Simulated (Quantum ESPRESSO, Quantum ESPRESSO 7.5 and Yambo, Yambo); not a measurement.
# Excitons of MoS2 (R3m) on ever denser meshes

Wanted: excitons and ε₂ of MoS2 (R3m), with cost.

Method: PBE and many-body steps on it, plane waves, in Quantum ESPRESSO 7.5 and Yambo 5.3.0.

Most raw output is cut from this account.

## Step 1: The structure

The structure is trigonal, space group R3m (No. 160). The conventional cell has a = 3.160 Å, b = 3.160 Å, c = 18.450 Å, α = 90.00°, β = 90.00°, γ = 120.00°. Nearest to Mo lie 6 S at 2.40 Å. S has 3 Mo at 2.40 Å nearest. Nearest to S lie 3 Mo at 2.40 Å. Farther neighbours and most contacts between anions are not listed.

Geometry: measured (diffraction); atoms relaxed with PBE. The runs that relaxed it are not among those shown.

## Step 2: Empty states on the mesh, 4×4×4 mesh, 133 bands

This step: Quantum ESPRESSO 7.5; DFT, PBE, plane waves, norm-conserving pseudopotentials.

The sums over transitions need many empty states on a uniform mesh; this step solves for them.

Input file pw.in:

```
&control
  calculation = 'nscf'
  prefix = 'x'
  outdir = 'o'
  pseudo_dir = 'pseudo'
/
&system
  ibrav = 0
  nat = 3
  ntyp = 2
  ecutwfc = 72.0
  nbnd = 133
  force_symmorphic = .true.
/
&electrons
  conv_thr = 1e-9
  electron_maxstep = 80
  diago_full_acc = .true.
  diago_thr_init = 5e-6
/
ATOMIC_SPECIES
  Mo 95.95 Mo.upf
  S 32.06 S.upf
CELL_PARAMETERS angstrom
  1.5800000000 0.9122134253 6.1500000000
  -1.5800000000 0.9122134253 6.1500000000
  -0.0000000000 -1.8244268506 6.1500000000
ATOMIC_POSITIONS crystal
  Mo 0.0000947593 0.0000947593 0.0000947593
  S 0.2486318087 0.2486318087 0.2486318087
  S 0.4182734320 0.4182734320 0.4182734320
K_POINTS automatic
  4 4 4 0 0 0
```

Launch:

```sh
$ OMP_NUM_THREADS=1 mpirun -n 4 pw.x -nk 4 -in pw.in > pw.out
```

Elapsed: 45 s, on 4 MPI ranks of Arm Neoverse V1, shared host; peak memory 0.43 GiB.

Numbers from this step:

* gap: 1.221 eV
* k of the valence top: -0.5, -0.5, -0.5
* k of the conduction bottom: 0, 0.25, -0.25
* least direct gap: 2.169 eV
* k points computed: 13
* lowest point of the top converged band, above the valence top: 84.4117 eV

On this mesh the gap is 1.221 eV.

The density comes from a self-consistent run that is not shown.

## Step 3: Conversion and set-up

This step: Yambo 5.3.0; conversion and set-up on PBE, plane waves, norm-conserving pseudopotentials.

The states are converted to the many-body program's format and the q mesh is built.

Launch:

```sh
$ (cd o/x.save; p2y > p2y.log; mv SAVE ../..); yambo > setup.log
```

## Step 4: Screening and self-energy, 4×4×4 mesh, 133 bands, screening to 163.3 eV

Now the one-shot GW correction: screening in the RPA, then the self-energy of the levels asked for.

This step: G0W0 on PBE, plane waves, norm-conserving pseudopotentials.

Input file gw1.in:

```
HF_and_locXC
gw0
dyson
ppa
em1d
rim_cut
RandQpts= 1000000
RandGvec= 1 RL
EXXRLvcs= 72 Ry
VXCRLvcs= 288 Ry
Chimod= "HARTREE"
% BndsRnXp
 1 | 133 |
%
NGsBlkXp= 12 Ry
% LongDrXp
 1 | 1 | 1 |
%
% GbndRnge
 1 | 133 |
%
DysSolver= "n"
ExtendOut
PPAPntXp= 27.21138 eV
% QPkrange
 13 | 13 | 12 | 15 |
 6 | 6 | 12 | 15 |
 1 | 1 | 12 | 15 |
%
```

Launch:

```sh
$ OMP_NUM_THREADS=1 mpirun -n 4 yambo -F gw1.in -J gw1 -C gw1 > gw1.log
```

This step gave:

| Quantity | Value |
| --- | --- |
| G0W0 gap on the points computed | 1.758 eV |
| starting gap on the mesh | 1.221 eV |
| k of the valence top | -0.5, -0.5, -0.5 |
| k of the conduction bottom | 0, 0.25, -0.25 |
| least direct G0W0 gap on the computed points | 2.653 eV |

The gap on the mesh goes from 1.22 eV to 1.76 eV, a correction of +0.54 eV.

The gap opens by 0.537 eV; the next steps shift the empty bands rigidly by 0.484 eV, the correction at the start's least direct gap.

## Step 5: Empty states on the mesh, 4×4×4 mesh, 25 bands

This step: Quantum ESPRESSO 7.5; DFT, PBE, plane waves, norm-conserving pseudopotentials.

pw.in, as its differences from that of step 2:

```diff
@@ -11,3 +11,3 @@
   ecutwfc = 72.0
-  nbnd = 133
+  nbnd = 25
   force_symmorphic = .true.
```

Launch:

```sh
$ OMP_NUM_THREADS=1 mpirun -n 4 pw.x -nk 4 -in pw.in > pw.out
```

Run time: 9.3 s. Hardware: 4 MPI ranks; peak memory 0.31 GiB; 37 s of CPU time.

Numbers from this step:

```
gap                                                           : 1.221 eV
k of the valence top                                          : -0.5, -0.5, -0.5
k of the conduction bottom                                    : 0, 0.25, -0.25
least direct gap                                              : 2.169 eV
k points computed                                             : 13
lowest point of the top converged band, above the valence top : 12.24 eV
```

On this mesh the gap is 1.221 eV.

## Step 6: Conversion and set-up

This step: Yambo 5.3.0; conversion and set-up on PBE, plane waves, norm-conserving pseudopotentials.

Launch:

```sh
$ (cd o/x.save; p2y > p2y.log; mv SAVE ../..); yambo > setup.log
```

## Step 7: Excitons

Light makes an electron and a hole together. The Bethe-Salpeter equation adds their screened attraction and their exchange, in a window of bands around the gap.

This step: Bethe-Salpeter equation on PBE with a scissors shift, plane waves, norm-conserving pseudopotentials.

Input file bse3.in:

```
optics
bss
bse
em1s
dipoles
rim_cut
RandQpts= 1000000
RandGvec= 1 RL
Chimod= "HARTREE"
BSKmod= "SEX"
BSEmod= "resonant"
BSSmod= "d"
BSENGexx= 20 Ry
BSENGBlk= 4 Ry
% BSEQptR
 1 | 1 |
%
% BSEBands
 9 | 17 |
%
% BEnRange
 0 | 5 | eV
%
% BDmRange
 0.1 | 0.1 | eV
%
BEnSteps= 101
% BLongDir
 1 | 0 | 0 |
%
% BndsRnXs
 5 | 25 |
%
NGsBlkXs= 4 Ry
% LongDrXs
 1 | 1 | 1 |
%
% KfnQP_E
 0.484 | 1.0 | 1.0 |
%
WRbsWF
FFTGvecs= 32 Ry
```

Launch:

```sh
$ OMP_NUM_THREADS=1 mpirun -n 4 yambo -F bse3.in -J bse3 -C bse3 > bse3.log
```

Numbers from this step:

- transitions in the window: 1280
- direct gap of the transition levels: 2.653 eV
- lowest state: 2.344 eV
- first strong exciton (over a fiftieth of the strongest listed): 2.490 eV
- binding of the lowest state below the direct gap: 0.3093 eV
- Coulomb term of one mesh cell: 0.2582 eV

The binding is 1.2 times the screened Coulomb term of one mesh cell (0.26 eV), so it is not shown settled.

The lowest state lies at 2.344 eV, 0.309 eV under the direct gap.

Lines within 3 meV are set at the lowest of them, and the highest group, which the list may cut short, is left out. Lines of the exciton spectrum (strongest = 100):

```csv
position (eV),lines merged,"strength, relative"
2.344,1,0.5
2.347,1,0.3
2.490,2,23
2.560,2,100
2.567,1,0.0
2.599,2,55
2.615,1,0.0
2.689,2,1.3
2.704,2,6.2
2.872,2,2.0
2.882,2,36
2.891,2,0.0
2.911,1,0.0
2.918,2,3.6
```

The ε₂ has structure finer than the step of the table below, so its rows give means over 0.2 eV, whole bins alone (the curve runs from 0 to 5 eV). Peaks (eV: height): BSE 2.60: 23.1, 3.00: 52.0, 4.10: 16.7, 4.75: 19.1; no electron-hole interaction 3.45: 35.2, 4.75: 17.8.

Field along x; broadening 0.1 eV; transition window only. Limits: finite bands, cutoff and mesh; no spin-orbit coupling; exciton not shown settled in the k mesh. ε₂ against photon energy; means over each step:

```csv
photon energy (eV),BSE,no electron-hole interaction
0.2,0.183,0.133
0.4,0.210,0.150
0.6,0.245,0.170
0.8,0.289,0.195
1.0,0.347,0.226
1.2,0.427,0.267
1.4,0.541,0.320
1.6,0.716,0.393
1.8,1.01,0.499
2.0,1.57,0.663
2.2,3.02,0.947
2.4,9.57,1.55
2.6,20.6,3.58
2.8,21.7,10.7
3.0,46.0,13.4
3.2,26.4,22.9
3.4,14.8,29.6
3.6,11.6,26.6
3.8,9.06,19.4
4.0,11.5,11.5
4.2,15.0,7.57
4.4,10.8,7.95
4.6,11.3,12.5
4.8,15.4,15.4
```

The program warns that the window of bands cuts a degenerate level, which breaks the symmetry of states and spectrum.

## Step 8: Triplet (no exchange term)

bse4.in, as its differences from bse3.in of step 7:

```diff
@@ -12,3 +12,3 @@
 BSSmod= "d"
-BSENGexx= 20 Ry
+BSENGexx= 1 RL
 BSENGBlk= 4 Ry
```

Launch:

```sh
$ OMP_NUM_THREADS=1 mpirun -n 4 yambo -F bse4.in -J bse4,bse3_W -C bse4 > bse4.log
```

The lowest triplet lies at 2.319 eV; without spin-orbit coupling triplets are dark, so no spectrum is read.

The program warns that the window of bands cuts a degenerate level, which breaks the symmetry of states and spectrum.

## Step 9: Empty states on the mesh, 6×6×6 mesh, 25 bands

This step: Quantum ESPRESSO 7.5; DFT, PBE, plane waves, norm-conserving pseudopotentials.

pw.in, as its differences from that of step 5:

```diff
@@ -32,2 +32,2 @@
 K_POINTS automatic
-  4 4 4 0 0 0
+  6 6 6 0 0 0
```

Launch:

```sh
$ OMP_NUM_THREADS=1 mpirun -n 4 pw.x -nk 4 -in pw.in > pw.out
```

The job ended after 19 s (4 MPI ranks; peak memory 0.31 GiB).

This step gave:

- gap: 0.9222 eV
- k of the valence top: -0.5, -0.5, -0.5
- k of the conduction bottom: 0, 0.1667, -0.1667
- least direct gap: 1.751 eV
- k points computed: 32
- lowest point of the top converged band, above the valence top: 11.87 eV

On this mesh the gap is 0.922 eV.

## Step 10: Conversion and set-up

This step: Yambo 5.3.0; conversion and set-up on PBE, plane waves, norm-conserving pseudopotentials.

Launch:

```sh
$ (cd o/x.save; p2y > p2y.log; mv SAVE ../..); yambo > setup.log
```

## Step 11: k mesh (6×6×6)

This step: Bethe-Salpeter equation on PBE with a scissors shift, plane waves, norm-conserving pseudopotentials.

bse6.in, as its differences from bse4.in of step 8:

```diff
@@ -12,3 +12,3 @@
 BSSmod= "d"
-BSENGexx= 1 RL
+BSENGexx= 20 Ry
 BSENGBlk= 4 Ry
@@ -18,6 +18,6 @@
 % BSEBands
- 9 | 17 |
+ 10 | 17 |
 %
 % BEnRange
- 0 | 5 | eV
+ 0 | 4 | eV
 %
@@ -26,3 +26,3 @@
 %
-BEnSteps= 101
+BEnSteps= 81
 % BLongDir
```

Launch:

```sh
$ OMP_NUM_THREADS=1 mpirun -n 4 yambo -F bse6.in -J bse6 -C bse6 > bse6.log
```

Numbers from this step:

```yaml
transitions_in_the_window: 3456
direct_gap_of_the_transition_levels: 2.235 eV
lowest_state: 1.922 eV
first_strong_exciton_over_a_fiftieth_of_the_strongest_listed: 1.922 eV
binding_of_the_lowest_state_below_the_direct_gap: 0.3133 eV
coulomb_term_of_one_mesh_cell: 0.1466 eV
```

The lowest state lies at 1.922 eV, 0.313 eV under the direct gap.

The window of bands is narrower than in the first exciton run, so this row is not like for like with it.

The program warns that the window of bands cuts a degenerate level, which breaks the symmetry of states and spectrum.

## Step 12: Triplet (no exchange term)

bse7.in, as its differences from bse6.in of step 11:

```diff
@@ -12,3 +12,3 @@
 BSSmod= "d"
-BSENGexx= 20 Ry
+BSENGexx= 1 RL
 BSENGBlk= 4 Ry
```

Launch:

```sh
$ OMP_NUM_THREADS=1 mpirun -n 4 yambo -F bse7.in -J bse7,bse6_W -C bse7 > bse7.log
```

The lowest triplet lies at 1.881 eV; without spin-orbit coupling triplets are dark, so no spectrum is read.

The program warns that the window of bands cuts a degenerate level, which breaks the symmetry of states and spectrum.

## Step 13: Empty states on the mesh, 8×8×8 mesh, 25 bands

This step: Quantum ESPRESSO 7.5; DFT, PBE, plane waves, norm-conserving pseudopotentials.

pw.in, as its differences from that of step 9:

```diff
@@ -32,2 +32,2 @@
 K_POINTS automatic
-  6 6 6 0 0 0
+  8 8 8 0 0 0
```

Launch:

```sh
$ OMP_NUM_THREADS=1 mpirun -n 4 pw.x -nk 4 -in pw.in > pw.out
```

Run time: 39 s. Hardware: 4 MPI ranks; peak memory 0.31 GiB.

This step gave:

| Property | Result |
| --- | --- |
| gap | 1.016 eV |
| k of the valence top | -0.5, -0.5, -0.5 |
| k of the conduction bottom | 0, 0.125, -0.25 |
| least direct gap | 2.042 eV |
| k points computed | 65 |
| lowest point of the top converged band, above the valence top | 11.89 eV |

On this mesh the gap is 1.016 eV.

## Step 14: Conversion and set-up

This step: Yambo 5.3.0; conversion and set-up on PBE, plane waves, norm-conserving pseudopotentials.

Launch:

```sh
$ (cd o/x.save; p2y > p2y.log; mv SAVE ../..); yambo > setup.log
```

## Step 15: k mesh (8×8×8)

This step: Bethe-Salpeter equation on PBE with a scissors shift, plane waves, norm-conserving pseudopotentials.

bse9.in, as its differences from bse7.in of step 12:

```diff
@@ -12,3 +12,3 @@
 BSSmod= "d"
-BSENGexx= 1 RL
+BSENGexx= 20 Ry
 BSENGBlk= 4 Ry
@@ -18,6 +18,6 @@
 % BSEBands
- 10 | 17 |
+ 11 | 15 |
 %
 % BEnRange
- 0 | 4 | eV
+ 0 | 5 | eV
 %
@@ -26,3 +26,3 @@
 %
-BEnSteps= 81
+BEnSteps= 101
 % BLongDir
```

Launch:

```sh
$ OMP_NUM_THREADS=1 mpirun -n 4 yambo -F bse9.in -J bse9 -C bse9 > bse9.log
```

This step gave:

| Quantity | Value |
| --- | --- |
| transitions in the window | 3072 |
| direct gap of the transition levels | 2.526 eV |
| lowest state | 2.251 eV |
| first strong exciton (over a fiftieth of the strongest listed) | 2.251 eV |
| binding of the lowest state below the direct gap | 0.2742 eV |
| Coulomb term of one mesh cell | 0.1122 eV |

The lowest state lies at 2.251 eV, 0.274 eV under the direct gap.

The window of bands is narrower than in the first exciton run, so this row is not like for like with it.

The program warns that the window of bands cuts a degenerate level, which breaks the symmetry of states and spectrum.

## Step 16: Triplet (no exchange term)

bse10.in, as its differences from bse9.in of step 15:

```diff
@@ -12,3 +12,3 @@
 BSSmod= "d"
-BSENGexx= 20 Ry
+BSENGexx= 1 RL
 BSENGBlk= 4 Ry
```

Launch:

```sh
$ OMP_NUM_THREADS=1 mpirun -n 4 yambo -F bse10.in -J bse10,bse9_W -C bse10 > bse10.log
```

The lowest triplet lies at 2.191 eV; without spin-orbit coupling triplets are dark, so no spectrum is read.

The program warns that the window of bands cuts a degenerate level, which breaks the symmetry of states and spectrum.

## Step 17: Empty states on the mesh, 10×10×10 mesh, 25 bands

This step: Quantum ESPRESSO 7.5; DFT, PBE, plane waves, norm-conserving pseudopotentials.

pw.in, as its differences from that of step 13:

```diff
@@ -32,2 +32,2 @@
 K_POINTS automatic
-  8 8 8 0 0 0
+  10 10 10 0 0 0
```

Launch:

```sh
$ OMP_NUM_THREADS=1 mpirun -n 4 pw.x -nk 4 -in pw.in > pw.out
```

Wall time 69 s (4 MPI ranks); peak memory 0.31 GiB; 4.5 min of CPU time.

Numbers from this step:

```
gap                                                           : 0.9364 eV
k of the valence top                                          : -0.5, -0.5, -0.5
k of the conduction bottom                                    : 0, 0.2, -0.2
least direct gap                                              : 1.969 eV
k points computed                                             : 116
lowest point of the top converged band, above the valence top : 11.97 eV
```

On this mesh the gap is 0.936 eV.

## Step 18: Conversion and set-up

This step: Yambo 5.3.0; conversion and set-up on PBE, plane waves, norm-conserving pseudopotentials.

Launch:

```sh
$ (cd o/x.save; p2y > p2y.log; mv SAVE ../..); yambo > setup.log
```

## Step 19: k mesh (10×10×10)

This step: Bethe-Salpeter equation on PBE with a scissors shift, plane waves, norm-conserving pseudopotentials.

bse12.in, as its differences from bse10.in of step 16:

```diff
@@ -12,3 +12,3 @@
 BSSmod= "d"
-BSENGexx= 1 RL
+BSENGexx= 20 Ry
 BSENGBlk= 4 Ry
@@ -18,3 +18,3 @@
 % BSEBands
- 11 | 15 |
+ 12 | 15 |
 %
```

Launch:

```sh
$ OMP_NUM_THREADS=1 mpirun -n 4 yambo -F bse12.in -J bse12 -C bse12 > bse12.log
```

Numbers from this step:

```yaml
transitions_in_the_window: 4000
direct_gap_of_the_transition_levels: 2.453 eV
lowest_state: 2.228 eV
first_strong_exciton_over_a_fiftieth_of_the_strongest_listed: 2.228 eV
binding_of_the_lowest_state_below_the_direct_gap: 0.2250 eV
coulomb_term_of_one_mesh_cell: 0.09015 eV
```

The lowest state lies at 2.228 eV, 0.225 eV under the direct gap.

Field along x; broadening 0.1 eV; transition window only. Limits: finite bands, cutoff and mesh; no spin-orbit coupling. Table of ε₂ by photon energy; read off at these points:

```csv
photon energy (eV),BSE,no electron-hole interaction
0.00,0.135,0.112
0.15,0.151,0.124
0.25,0.163,0.132
0.40,0.183,0.147
0.55,0.208,0.165
0.70,0.239,0.186
0.80,0.264,0.203
0.95,0.309,0.233
1.10,0.369,0.270
1.20,0.420,0.300
1.35,0.522,0.358
1.50,0.673,0.435
1.60,0.821,0.504
1.75,1.18,0.647
1.90,1.95,0.876
2.05,4.32,1.30
2.15,9.73,1.83
2.25,14.7,2.93
2.30,11.3,3.99
2.45,7.41,12.3
2.55,11.3,10.8
2.70,21.7,8.85
2.85,23.7,17.6
2.95,27.7,18.5
3.05,31.7,19.4
3.10,29.8,20.7
3.25,22.5,26.9
3.40,15.7,24.9
3.50,14.1,21.5
3.65,10.9,18.0
3.80,8.22,16.1
3.90,7.61,12.9
4.05,7.65,9.23
4.20,7.20,8.55
4.30,6.36,8.76
4.45,3.94,8.23
4.60,3.37,5.38
4.75,2.65,3.86
4.85,2.59,3.38
5.00,2.08,3.15
```

The window of bands is narrower than in the first exciton run, so this row is not like for like with it.

The program warns that the window of bands cuts a degenerate level, which breaks the symmetry of states and spectrum.

## Step 20: Triplet (no exchange term)

bse13.in, as its differences from bse12.in of step 19:

```diff
@@ -12,3 +12,3 @@
 BSSmod= "d"
-BSENGexx= 20 Ry
+BSENGexx= 1 RL
 BSENGBlk= 4 Ry
```

Launch:

```sh
$ OMP_NUM_THREADS=1 mpirun -n 4 yambo -F bse13.in -J bse13,bse12_W -C bse13 > bse13.log
```

The lowest triplet lies at 2.179 eV; without spin-orbit coupling triplets are dark, so no spectrum is read.

The program warns that the window of bands cuts a degenerate level, which breaks the symmetry of states and spectrum.

## Step 21: Empty states on the mesh, 12×12×12 mesh, 25 bands

This step: Quantum ESPRESSO 7.5; DFT, PBE, plane waves, norm-conserving pseudopotentials.

pw.in, as its differences from that of step 17:

```diff
@@ -32,2 +32,2 @@
 K_POINTS automatic
-  10 10 10 0 0 0
+  12 12 12 0 0 0
```

Launch:

```sh
$ OMP_NUM_THREADS=1 mpirun -n 4 pw.x -nk 4 -in pw.in > pw.out
```

The job ended after 1.9 min (4 MPI ranks; peak memory 0.31 GiB; 7.6 min of CPU time).

Numbers from this step:

```yaml
gap: 0.9222 eV
k_of_the_valence_top: -0.5, -0.5, -0.5
k_of_the_conduction_bottom: 0, 0.1667, -0.1667
least_direct_gap: 1.751 eV
k_points_computed: 189
lowest_point_of_the_top_converged_band_above_the_valence_top: 11.87 eV
```

On this mesh the gap is 0.922 eV.

## Step 22: Conversion and set-up

This step: Yambo 5.3.0; conversion and set-up on PBE, plane waves, norm-conserving pseudopotentials.

Launch:

```sh
$ (cd o/x.save; p2y > p2y.log; mv SAVE ../..); yambo > setup.log
```

## Step 23: k mesh (12×12×12)

This step: Bethe-Salpeter equation on PBE with a scissors shift, plane waves, norm-conserving pseudopotentials.

bse15.in, as its differences from bse13.in of step 20:

```diff
@@ -12,3 +12,3 @@
 BSSmod= "d"
-BSENGexx= 1 RL
+BSENGexx= 20 Ry
 BSENGBlk= 4 Ry
@@ -21,3 +21,3 @@
 % BEnRange
- 0 | 5 | eV
+ 0 | 4 | eV
 %
@@ -26,3 +26,3 @@
 %
-BEnSteps= 101
+BEnSteps= 81
 % BLongDir
```

Launch:

```sh
$ OMP_NUM_THREADS=1 mpirun -n 4 yambo -F bse15.in -J bse15 -C bse15 > bse15.log
```

This step gave:

| Item | Value |
| --- | --- |
| transitions in the window | 6912 |
| direct gap of the transition levels | 2.235 eV |
| lowest state | 2.060 eV |
| first strong exciton (over a fiftieth of the strongest listed) | 2.060 eV |
| binding of the lowest state below the direct gap | 0.1754 eV |
| Coulomb term of one mesh cell | 0.07494 eV |

The lowest state lies at 2.060 eV, 0.175 eV under the direct gap.

(Part 1 of 2 ends here.)

[Paths, hosts, dates, memory and timing lines, banners, echoed tables and standing remarks are left out of the program output.]

[Logs are printed without paths, hosts, clocks, repeated set-up lines and the standing remarks that a program may print on its own settings, such as how far it seeks lower states.]

[Runs of the session that timed out or met a known fault of the program may be left out.]

[Hosts, paths, dates, database ids (printed as entryN), source tags and the programs' standing remarks are cut or masked in the printed files.]
